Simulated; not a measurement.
The crystal is H5PbCN2Cl3 (CH(NH2)2PbCl3).

The structure was built from a prototype and need not be the compound's stable phase.

```cif
data_structure
_symmetry_space_group_name_H-M 'P 1'
_symmetry_Int_Tables_number 1
_cell_length_a 5.7445
_cell_length_b 5.7704
_cell_length_c 5.7830
_cell_angle_alpha 88.231
_cell_angle_beta 81.459
_cell_angle_gamma 88.970
_cell_volume 189.46
loop_
_atom_site_label
_atom_site_type_symbol
_atom_site_fract_x
_atom_site_fract_y
_atom_site_fract_z
_atom_site_occupancy
C1 C 0.98880 0.93809 0.03701 1
H2 H 0.95348 0.77321 0.13209 1
N3 N 0.86438 0.99278 0.87024 1
N4 N 0.15349 0.06674 0.09862 1
H5 H 0.73779 0.88282 0.83612 1
H6 H 0.24554 0.01125 0.22934 1
H7 H 0.89362 0.14136 0.76862 1
H8 H 0.20146 0.22381 0.02096 1
Pb9 Pb 0.49266 0.49318 0.48937 1
Cl10 Cl 0.47635 0.53077 0.98467 1
Cl11 Cl 0.49095 0.98773 0.49170 1
Cl12 Cl 0.00033 0.47363 0.53830 1
```

The structure was relaxed with PBE-D3(BJ). The runs that relaxed it are not among those shown. Spin-orbit coupling is left out unless a run names it. PAW set soft_2, made with PBE.

Gaps computed with an electronic-structure code without a self-energy: PBE 2.40 eV and PBE+SOC 1.34 eV.

Estimate the G0W0@PBE gap with 4×4×4 mesh, 790 empty bands, screening to 150 eV, default PAW files.

About 3.77 eV: on its mesh the run moves the gap from 2.40 eV by +1.37 eV. Spin-orbit coupling is not in that value; its −1.06 eV at the PBE level would bring it to about 2.71 eV. Bands and cutoff are finite, so the gap is not at the basis limit. The miss can reach some tenths of an eV and take either sign; the mesh is an error of its own. Where an edge is built on 6p states of lead, bismuth or thallium, scalar-relativistic gaps usually stand too wide, by a few tenths to over one eV. The many-body steps are scalar-relativistic: spin-orbit coupling is not in them.

Wall times of the underlying runs (H5PbCN2Cl3, 12 atoms, k-mesh 4×4×4, cutoff 420 eV), all on 1 × NVIDIA H100 80GB HBM3 (shared by up to 6 runs) with 3 threads of AMD EPYC 7R13 (Zen 3), shared host:

| run | level | empty bands | screening cutoff | frequencies | wall time |
| --- | --- | --- | --- | --- | --- |
| SCF and bands | PBE | – | – | – | 15 s |
| G0W0 | PBE | 790 | 150 eV | contour deformation | 3.2 min |
| SCF and bands | PBE, spin-orbit | – | – | – | 10 s |

[Paths, hosts, dates, memory and timing lines, banners, echoed tables and standing remarks are left out of the program output.]

[Logs are printed without paths, hosts, clocks, repeated set-up lines and the standing remarks that a program may print on its own settings, such as how far it seeks lower states.]

[Runs of the session that timed out or met a known fault of the program may be left out.]

[Cells called generated may have been cut or substituted from an entry of the Crystallography Open Database or the Materials Project.]

[Hosts, paths, dates, database ids (printed as entryN), source tags and the programs' standing remarks are cut or masked in the printed files.]
